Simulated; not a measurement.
# Pulling apart: apex to apex contact, between Al (111) faces with adatoms, part 2 of 6

Wanted: the geometry, energy and conductance at each step of a pull.

DFT PBE, plane waves, PAW; relaxation of a junction, electrodes held but for their tips (the session's first sound run).

So far. Step 2 (Relaxation of the scattering region, displacement 0 Å): The largest force component on a free atom ends at 0.009 eV/Å, under the limit of 0.05. The apex atoms end 2.59 Å apart.

**3. Transmission between the leads, displacement 0 Å**

This step: DFT PBE, plane waves, PAW; transmission of a junction between electrodes.

The cell is now read as a scatterer between two semi-infinite leads, named by two sites one period apart. The scattering states in its self-consistent potential are matched to the leads' states at each energy. A mesh across the current samples the surface zone of the faces.

input.yaml

```yaml
crystal:
  lattice:
    - [8.570134188, 0.0, 0.0]
    - [4.285067094, 7.4219539206, 0.0]
    - [0.0, 0.0, 16.2394614693]
  atoms:
    - { symbol: Al, position: [0.8333333333, 0.8333333333, 0.0] }
    - { symbol: Al, position: [0.833333333, 0.166666667, 0.0] }
    - { symbol: Al, position: [0.833333333, 0.5, 0.0] }
    - { symbol: Al, position: [0.166666667, 0.833333333, 0.0] }
    - { symbol: Al, position: [0.1666666667, 0.1666666667, 0.0] }
    - { symbol: Al, position: [0.166666667, 0.5, 0.0] }
    - { symbol: Al, position: [0.5, 0.833333333, 0.0] }
    - { symbol: Al, position: [0.5, 0.166666667, 0.0] }
    - { symbol: Al, position: [0.5, 0.5, 0.0] }
    - { symbol: Al, position: [0.9444444443, 0.9444444443, 0.143631308] }
    - { symbol: Al, position: [0.944444444, 0.277777778, 0.143631308] }
    - { symbol: Al, position: [0.9444444443, 0.6111111113, 0.143631308] }
    - { symbol: Al, position: [0.277777778, 0.944444444, 0.143631308] }
    - { symbol: Al, position: [0.277777778, 0.277777778, 0.143631308] }
    - { symbol: Al, position: [0.277777778, 0.611111111, 0.143631308] }
    - { symbol: Al, position: [0.6111111113, 0.9444444443, 0.143631308] }
    - { symbol: Al, position: [0.611111111, 0.277777778, 0.143631308] }
    - { symbol: Al, position: [0.611111111, 0.611111111, 0.143631308] }
    - { symbol: Al, position: [0.0555555557, 0.0555555557, 0.287262615] }
    - { symbol: Al, position: [0.0555555557, 0.3888888887, 0.287262615] }
    - { symbol: Al, position: [0.055555556, 0.722222222, 0.287262615] }
    - { symbol: Al, position: [0.3888888887, 0.0555555557, 0.287262615] }
    - { symbol: Al, position: [0.388888889, 0.388888889, 0.287262615] }
    - { symbol: Al, position: [0.388888889, 0.722222222, 0.287262615] }
    - { symbol: Al, position: [0.722222222, 0.055555556, 0.287262615] }
    - { symbol: Al, position: [0.722222222, 0.388888889, 0.287262615] }
    - { symbol: Al, position: [0.722222222, 0.722222222, 0.287262615] }
    - { symbol: Al, position: [0.5, 0.5, 0.4202209734] }
    - { symbol: Al, position: [0.5, 0.5, 0.5797790266] }
    - { symbol: Al, position: [0.277777778, 0.277777778, 0.712737385] }
    - { symbol: Al, position: [0.277777778, 0.611111111, 0.712737385] }
    - { symbol: Al, position: [0.277777778, 0.944444444, 0.712737385] }
    - { symbol: Al, position: [0.611111111, 0.277777778, 0.712737385] }
    - { symbol: Al, position: [0.611111111, 0.611111111, 0.712737385] }
    - { symbol: Al, position: [0.6111111113, 0.9444444443, 0.712737385] }
    - { symbol: Al, position: [0.944444444, 0.277777778, 0.712737385] }
    - { symbol: Al, position: [0.9444444443, 0.6111111113, 0.712737385] }
    - { symbol: Al, position: [0.9444444443, 0.9444444443, 0.712737385] }
    - { symbol: Al, position: [0.388888889, 0.388888889, 0.856368692] }
    - { symbol: Al, position: [0.388888889, 0.722222222, 0.856368692] }
    - { symbol: Al, position: [0.3888888887, 0.0555555557, 0.856368692] }
    - { symbol: Al, position: [0.722222222, 0.388888889, 0.856368692] }
    - { symbol: Al, position: [0.722222222, 0.722222222, 0.856368692] }
    - { symbol: Al, position: [0.722222222, 0.055555556, 0.856368692] }
    - { symbol: Al, position: [0.0555555557, 0.3888888887, 0.856368692] }
    - { symbol: Al, position: [0.055555556, 0.722222222, 0.856368692] }
    - { symbol: Al, position: [0.0555555557, 0.0555555557, 0.856368692] }
kpoints:
  mp_grid: { grid: [4, 4, 1] }
scf:
  occupations: { method: fermi_dirac, width: 0.1 }
hamiltonian:
  xc: pbe
output:
  transmission: { leads: [[38, 8]], e_range: [-0.5, 0.5], de: 0.035, kmesh: [4, 4] }
  write_potential: true
  write_density: true
  volumetric_format: npy
```

Command:

```bash
$ dft run input.yaml --threads 16 --pin off --max-ram 61440MiB --backend cuda --events-out ev --progress --plain --runs-dir out --max-vram 78GiB
```

Numbers of over 12 decimals in the logs are rounded to 6 here.

The program printed:

```text
[...]
GPU FFT provider: cuFFT
GPU libraries: cuBLAS 13.8.1, cuFFT 12.4.0, cuSOLVER 12.3.2
[...]
Crystal: 47 atoms, lattice volume = 1032.946 Å³
Basis set: ecut = 420 eV, 20209 PW (Γ)
Bands: 118, of which v1, the nominal top of the filled ones, is band 71 counted from 1 (70 counted from 0)
Symmetry: 12 space group operations
[...]
k-points: 4 of 16
[...]
GPU buffer pool allocated for 432000 grid points (all kernels)
[...]
SCF iter   1: F=—  HF=-25255.595125 eV  |F-HF|=—  |Δ(HF+E_count)|=         —  Δρ=2.22e-3  dr2=4.67e-1  ethr=1.77e-3  ⟨swp⟩=9.2  Hψ=2783  notcnv=0  defer=9
[...]
SCF iter   7: F=-25255.564405 eV  HF=-25255.564405 eV  |F-HF|=2.98e-10  |Δ(HF+E_count)|=   6.27e-8  Δρ=6.02e-7  dr2=7.46e-9  ethr=7.09e-11  ⟨swp⟩=20.2  Hψ=1875  notcnv=0
SCF 1 converged in 7 iterations: F = -25255.564405 eV  dr2 = 7.46e-9
[...]
transmission: 18 of 84 steps passed
transmission: 30 of 84 steps passed
[...]
transmission: 84 of 84 steps passed
WARN: The input density's exchange-correlation potential varies sharply where the density is thin. Do not read a vacuum level from v_tot or v_xc, or from such a field of the output density. On a cell that repeats whose density bears no net charge and no dipole along the vacuum's axis use v_es (v_loc + v_h of the components); under efield.dipole_correction with no amplitude use v_es + v_field, which holds any external [...]
SCF converged after 7 iterations
Free energy (F): -25255.564405 eV
[...]
Internal energy: -25254.896624 eV  (E = F + TS)
E sigma→0 (E₀):  -25255.230515 eV
Entropy (-TS):   -0.667782 eV (-14.208 meV/atom)
Fermi energy:    4.999472 eV
[...]
--- Band table (eV) ---
  k-point 0: bands = [... 67 lower, 4.4909, 4.6133, 4.7262, 4.7757, 4.7757, 5.0565, 5.0565, 5.0886, ... 43 higher]
  k-point 1: bands = [... 67 lower, 4.5375, 4.6114, 4.7425, 5.0163, 5.0419, 5.1360, 5.1616, 5.1794, ... 43 higher]
  k-point 2: bands = [... 67 lower, 4.7399, 4.9939, 5.0559, 5.1289, 5.1814, 5.2628, 5.4276, 5.6739, ... 43 higher]
  k-point 3: bands = [... 67 lower, 4.7706, 4.8822, 4.9099, 5.1174, 5.1908, 5.2008, 5.4699, 5.4850, ... 43 higher]
--- Transmission ---
  basis      : 559 plane waves across, 21 finite elements along
  points     : 4, standing for a mesh of 4 x 4
  on the GPU : 4 of these points
  filling    : by the input's occupations and mesh, since the crystals that have channels conduct as metals do. If one of these is a semiconductor, that mesh has misplaced its level
  energies   : 29 from -0.500000 to 0.480000 eV about the Fermi level, 0.035000 eV apart; the leads are filled to 0.000000 eV, and channels, transmission and decay are at -0.010000 eV
  crystal 0  : Al9, at the sites [38, 8], period 2.3325 Å, over 11.66 Å; its Hamiltonian steps by up to 49.2 meV: too much for a lead, lay more layers or, if its atoms are ordered, name the step of that order
    offset         : up to 0.0000 Å between an atom of the period and one for which it stands
    filled         : 28.9 meV over the level at which it is neutral
    channels       : 1.206250e1 a spin
    conductance    : 1.4644e15 S/m² at 300 K; may be off by some 0.1 % by where its bands' edges are placed, 37.3 % from the k-mesh, 0.0 % from the distance to neutral
  junction   : crystal 0 to crystal 0, 0.47 to 14.38 Å
    transmission   : 1.170590e0 a spin
    conductance    : 1.4489e14 S/m² at 300 K (8.5612e13 on every other point, 1.4844e14 on every other energy)
    error estimate : 2.5 % from the energy spacing and 14.8 % from band edges of the leads and from resonances (wavevectors taken as independent; lower de), 73.5 % from the k-mesh, 21.9 % from the steps of its leads' Hamiltonians or their offsets (lay more layers), 0.6 % from the distance to neutral
    resistance     : 6.2194e-3 Ω µm² beyond half of each lead's own
```

Elapsed: 45 s, on 1 × NVIDIA GB200 with 16 threads of Arm Neoverse V2, shared host; peak memory 4.8 GiB; 5.8 min of CPU time.

The column dr2 measures how far the density is from self-consistency, as an energy; F and HF (Harris–Foulkes) agree once it is small.

Numbers from this step:

```yaml
energy_at_zero_smearing: -25255.2305 eV
transmission_at_the_energy_nearest_the_fermi_level_one_spin: 1.171
step_of_the_lead_s_hamiltonian: 49.2 meV
conductance_of_the_junction: 1.189 G₀
conductance_of_the_bulk_lead_a_3x3_cell_mean_over_the_mesh: 12.02 G₀
channels_of_the_bulk_lead_one_spin_mean_over_the_mesh: 12.06
```

The transmission, one spin by energy, zero at the Fermi level:

energy (eV), transmission, one spin and a bar from the least value:
```
   -0.500       1.11 ########
   -0.465       1.04 ######
   -0.430       0.88 
   -0.395       0.94 ##
   -0.360       0.98 ####
   -0.325       1.04 ######
   -0.290       1.09 ########
   -0.255       1.14 #########
   -0.220       1.19 ###########
   -0.185       1.25 #############
   -0.150       1.36 #################
   -0.115       1.51 #######################
   -0.080       1.34 ################
   -0.045       1.10 ########
   -0.010       1.17 ##########
    0.025       1.18 ###########
    0.060       1.25 #############
    0.095       1.31 ###############
    0.130       1.39 ##################
    0.165       1.49 ######################
    0.200       1.52 #######################
    0.235       1.55 ########################
    0.270       1.61 ##########################
    0.305       1.72 ##############################
    0.340       1.57 #########################
    0.375       1.42 ###################
    0.410       1.39 ##################
    0.445       1.38 ##################
    0.480       1.41 ###################
```

Open channels of the lead, one spin against energy, zero at the Fermi level:

```tsv
energy (eV)	open channels of the lead, one spin
-0.500	10.9
-0.465	10.9
-0.430	10.9
-0.395	10.9
-0.360	10.9
-0.325	10.9
-0.290	11.7
-0.255	12.4
-0.220	12.4
-0.185	12.4
-0.150	12.4
-0.115	11.7
-0.080	12.1
-0.045	12.1
-0.010	12.1
0.025	12.1
0.060	12.1
0.095	12.1
0.130	11.3
0.165	11.3
0.200	12.4
0.235	12.4
0.270	12.8
0.305	12.1
0.340	12.1
0.375	12.1
0.410	12.3
0.445	12.4
0.480	12.4
```

The planar mean of the electrostatic potential energy, less the Fermi level by z:

```tsv
z (Å)	planar mean of the electrostatic potential energy, less the Fermi level (eV)
0.0	-7.41
0.5	-6.11
1.0	-1.08
1.5	-2.50
2.0	-6.98
2.5	-7.31
3.0	-4.50
3.5	-0.553
4.0	-4.52
4.5	-7.28
5.0	-6.96
5.5	-2.13
6.0	1.69
6.5	2.40
7.0	2.66
7.5	3.15
8.0	3.77
8.5	3.54
9.0	2.81
9.5	2.55
10.0	2.16
10.5	0.378
11.0	-5.38
11.5	-7.35
12.0	-6.57
12.5	-1.63
13.0	-1.72
13.5	-6.68
14.0	-7.37
14.5	-5.31
15.0	-0.645
15.5	-3.64
16.0	-7.22
```

By hand: the program gives 1.4489 × 10^14 S/m² over the cell's cross-section of 63.61 Å² = 6.361 × 10^-19 m², so one cell conducts 9.216 × 10^-5 S. Divided by G0 = 2e²/h = 7.748 × 10^-5 S this is 1.19 G0, a resistance of 10.9 kΩ.

The conductance is 1.19 G₀. The lead's Hamiltonian steps by 49.2 meV, which the program calls too much for a lead. The largest term of the program's error estimate is 74 %, from the k-mesh.

**4. Relaxation of the scattering region, displacement 0.35 Å**

This step: DFT PBE, plane waves, PAW; relaxation of a junction, electrodes held but for their tips.

The electrodes are moved to a displacement of 0.35 Å, starting from the last relaxed geometry, with the added length put in thirds behind each tip atom and into one gap between the tips; the free atoms then relax.

The cell differs from the one that the last finished run ended in (c 16.239 → 16.589 Å).

input.yaml

```yaml
crystal:
  lattice:
    - [8.570134188, 0.0, 0.0]
    - [4.285067094, 7.4219539206, 0.0]
    - [0.0, 0.0, 16.5894614693]
  atoms:
    - { symbol: Al, position: [0.833333333, 0.833333333, 0.0] }
    - { symbol: Al, position: [0.833333333, 0.166666667, 0.0] }
    - { symbol: Al, position: [0.833333333, 0.5, 0.0] }
    - { symbol: Al, position: [0.166666667, 0.833333333, 0.0] }
    - { symbol: Al, position: [0.166666667, 0.166666667, 0.0] }
    - { symbol: Al, position: [0.166666667, 0.5, 0.0] }
    - { symbol: Al, position: [0.5, 0.833333333, 0.0] }
    - { symbol: Al, position: [0.5, 0.166666667, 0.0] }
    - { symbol: Al, position: [0.5, 0.5, 0.0] }
    - { symbol: Al, position: [0.944444444, 0.944444444, 0.140601013] }
    - { symbol: Al, position: [0.944444444, 0.277777778, 0.140601013] }
    - { symbol: Al, position: [0.944444444, 0.611111111, 0.140601013] }
    - { symbol: Al, position: [0.277777778, 0.944444444, 0.140601013] }
    - { symbol: Al, position: [0.277777778, 0.277777778, 0.140601013] }
    - { symbol: Al, position: [0.277777778, 0.611111111, 0.140601013] }
    - { symbol: Al, position: [0.611111111, 0.944444444, 0.140601013] }
    - { symbol: Al, position: [0.611111111, 0.277777778, 0.140601013] }
    - { symbol: Al, position: [0.611111111, 0.611111111, 0.140601013] }
    - { symbol: Al, position: [0.055555556, 0.055555556, 0.281202026] }
    - { symbol: Al, position: [0.055555556, 0.388888889, 0.281202026] }
    - { symbol: Al, position: [0.055555556, 0.722222222, 0.281202026] }
    - { symbol: Al, position: [0.388888889, 0.055555556, 0.281202026] }
    - { symbol: Al, position: [0.388888889, 0.388888889, 0.281202026] }
    - { symbol: Al, position: [0.388888889, 0.722222222, 0.281202026] }
    - { symbol: Al, position: [0.722222222, 0.055555556, 0.281202026] }
    - { symbol: Al, position: [0.722222222, 0.388888889, 0.281202026] }
    - { symbol: Al, position: [0.722222222, 0.722222222, 0.281202026] }
    - { symbol: Al, position: [0.5, 0.5, 0.418387841] }
    - { symbol: Al, position: [0.5, 0.5, 0.581612159] }
    - { symbol: Al, position: [0.277777778, 0.277777778, 0.718797974] }
    - { symbol: Al, position: [0.277777778, 0.611111111, 0.718797974] }
    - { symbol: Al, position: [0.277777778, 0.944444444, 0.718797974] }
    - { symbol: Al, position: [0.611111111, 0.277777778, 0.718797974] }
    - { symbol: Al, position: [0.611111111, 0.611111111, 0.718797974] }
    - { symbol: Al, position: [0.611111111, 0.944444444, 0.718797974] }
    - { symbol: Al, position: [0.944444444, 0.277777778, 0.718797974] }
    - { symbol: Al, position: [0.944444444, 0.611111111, 0.718797974] }
    - { symbol: Al, position: [0.944444444, 0.944444444, 0.718797974] }
    - { symbol: Al, position: [0.388888889, 0.388888889, 0.859398987] }
    - { symbol: Al, position: [0.388888889, 0.722222222, 0.859398987] }
    - { symbol: Al, position: [0.388888889, 0.055555556, 0.859398987] }
    - { symbol: Al, position: [0.722222222, 0.388888889, 0.859398987] }
    - { symbol: Al, position: [0.722222222, 0.722222222, 0.859398987] }
    - { symbol: Al, position: [0.722222222, 0.055555556, 0.859398987] }
    - { symbol: Al, position: [0.055555556, 0.388888889, 0.859398987] }
    - { symbol: Al, position: [0.055555556, 0.722222222, 0.859398987] }
    - { symbol: Al, position: [0.055555556, 0.055555556, 0.859398987] }
kpoints:
  mp_grid: { grid: [2, 2, 1] }
scf:
  occupations: { method: fermi_dirac, width: 0.1 }
hamiltonian:
  xc: pbe
relax:
  constraints:
    - { sites: [0, 1, 2, 3, 4, 5, 6, 7, 8, 9, 10, 11, 12, 13, 14, 15, 16, 17, 18, 19, 20, 21, 22, 23, 24, 25, 26, 29, 30, 31, 32, 33, 34, 35, 36, 37, 38, 39, 40, 41, 42, 43, 44, 45, 46] }
  f_tol: 0.05
  max_steps: 45
```

The program printed:

```text
[...]
GPU FFT provider: cuFFT
GPU libraries: cuBLAS 13.8.1, cuFFT 12.4.0, cuSOLVER 12.3.2
[...]
Crystal: 47 atoms, lattice volume = 1055.208 Å³
Basis set: ecut = 420 eV, 20593 PW (Γ), exchange–correlation on 120×120×240 points (8 copies of the dense FFT grid, shifted against one another)
Bands: 118, of which v1, the nominal top of the filled ones, is band 71 counted from 1 (70 counted from 0)
[...]
- { symbol: Al, position: [0.166667, 0.166667, 0.0] }
    - { symbol: Al, position: [0.166667, 0.500000, 0.0] }
    - { symbol: Al, position: [0.500000, 0.833333, 0.0] }
    - { symbol: Al, position: [0.500000, 0.166667, 0.0] }
[...]
- { symbol: Al, position: [0.722222222, 0.055555556, 0.859398987] }
    - { symbol: Al, position: [0.055556, 0.388889, 0.859398987] }
    - { symbol: Al, position: [0.055556, 0.722222, 0.859398987] }
    - { symbol: Al, position: [0.055556, 0.055556, 0.859398987] }
[key lines of the parts left out:]
SCF converged after 5 iterations
Free energy (F): -25256.358829 eV
Fermi energy:    4.857769 eV
```

Run time: 1.4 s. Hardware: 1 × NVIDIA GB200 with 16 threads; peak memory 1.2 GiB; 2.9 s of CPU time.

Step by step:

```tsv
step	energy less that of the first step (eV)	largest force component (eV/Å)
1	0.0000	0.0933
2	-0.0010	0.0016
```

The run keeps the 12 symmetry operations that it works with, so distortions that break them were not tested.

The atoms that moved most (Å):

```tsv
atom	dx	dy	dz	length
Al29	0.000	0.000	0.011	0.011
Al28	0.000	0.000	-0.011	0.011
```

By hand: the energy changes by +0.1108 eV over 0.35 Å, a mean force of 0.317 eV/Å × 1.602 = 0.51 nN, on the relaxations' thin mesh.

The largest force component on a free atom ends at 0.002 eV/Å, under the limit of 0.05. The apex atoms end 2.73 Å apart.

(Continued in part 3 of 6.)

[Logs are printed without paths, hosts, clocks, repeated set-up lines and the standing remarks that a program may print on its own settings, such as how far it seeks lower states.]

[Hosts, paths, dates, database ids (printed as entryN), source tags and the programs' standing remarks are cut or masked in the printed files.]
